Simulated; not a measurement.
# PbC (model cell, started as zinc blende): heat capacity C_V against temperature, fitted and tested on a withheld row

System: PbC (model cell, started as zinc blende), 1 Pb and 1 C in the cell, space group F-43m. Cell as run: a = 3.729, b = 3.729, c = 3.729 Å, angles 60.0, 60.0, 60.0°, 2 atoms. From the study “Lattice dynamics of PbC (model cell, started as zinc blende)”.

Method: DFT PBEsol, scalar-relativistic, plane waves, PAW. Settings shared by all rows: cutoff 420 eV, 12×12×12 k-mesh, 4×4×4 q-mesh, Methfessel-Paxton occupations, smearing width 0.15 eV. The program's warnings: phonon interpolation lacks dipole term, phonon interpolation lacks quadrupole term and unresolved pair at count. Spin-orbit coupling is left out, which can matter for the heavy elements here. The starting cell was built on a prototype and not taken from a measurement, so the phase need not exist. These are harmonic frequencies at zero temperature: anharmonic shifts, linewidths and thermal expansion are left out.

Harmonic thermodynamic functions per atom, from the density of states. Interpolated from a 4×4×4 q mesh.

Computed values, one withheld:

```tsv
temperature (K)	heat capacity C_V (J/mol-atom/K)
0	0.00
50	6.88
100	10.92
200	16.34
300	19.89
400	21.76
500	22.79
600	23.40
700	?
800	24.05
900	24.23
1000	24.36
```

What heat capacity C_V should the row at temperature = 700 K hold? Fit a suitable law to the other rows.

**Law.** At high temperature the harmonic heat capacity approaches 3R as C_V = 3R (1 − Θ²/20T² + b/T⁴), a parabola in 1/T², with Θ the second-moment Debye temperature. Only rows above 0.85 × 3R are used. In symbols, C_V = c0 + c1 w + c2 w², w = 10⁴/T², with heat capacity C_V in J/mol-atom/K.

**Fit.** Least squares on 6 rows gives c0 = 24.9355, c1 = -58.7445 and c2 = 127.012.

```tsv
temperature (K)	w	computed	fit	computed − fit
400	0.0625	21.76	21.760	0.000
500	0.04	22.79	22.789	0.001
600	0.027778	23.40	23.402	-0.002
800	0.015625	24.05	24.049	0.001
900	0.012346	24.23	24.230	0.000
1000	0.01	24.36	24.361	-0.001
```

The intercept, 24.94, stands against 3R = 24.94 J/(mol K). From the linear term, Θ = √(−20 × 10⁴ c1 / c0) = 686 K.

**Prediction.** At temperature = 700 K, w = 0.020408, so the law predicts 23.790 J/mol-atom/K. The computed value is 23.79 J/mol-atom/K, within one unit of its last digit of the prediction. The row lies between fitted rows, so this is an interpolation. The miss is of the size of the rounding of the printed values.

Measured cost: 2.9 min on 4 threads of Arm Neoverse V2, shared host (DFPT phonons, PBEsol, PbC, 2 atoms, k-mesh 12×12×12, cutoff 420 eV, q-mesh 4×4×4).

[Logs are printed without paths, hosts, clocks, repeated set-up lines and the standing remarks that a program may print on its own settings, such as how far it seeks lower states.]

[Hosts, paths, dates, database ids (printed as entryN), source tags and the programs' standing remarks are cut or masked in the printed files.]
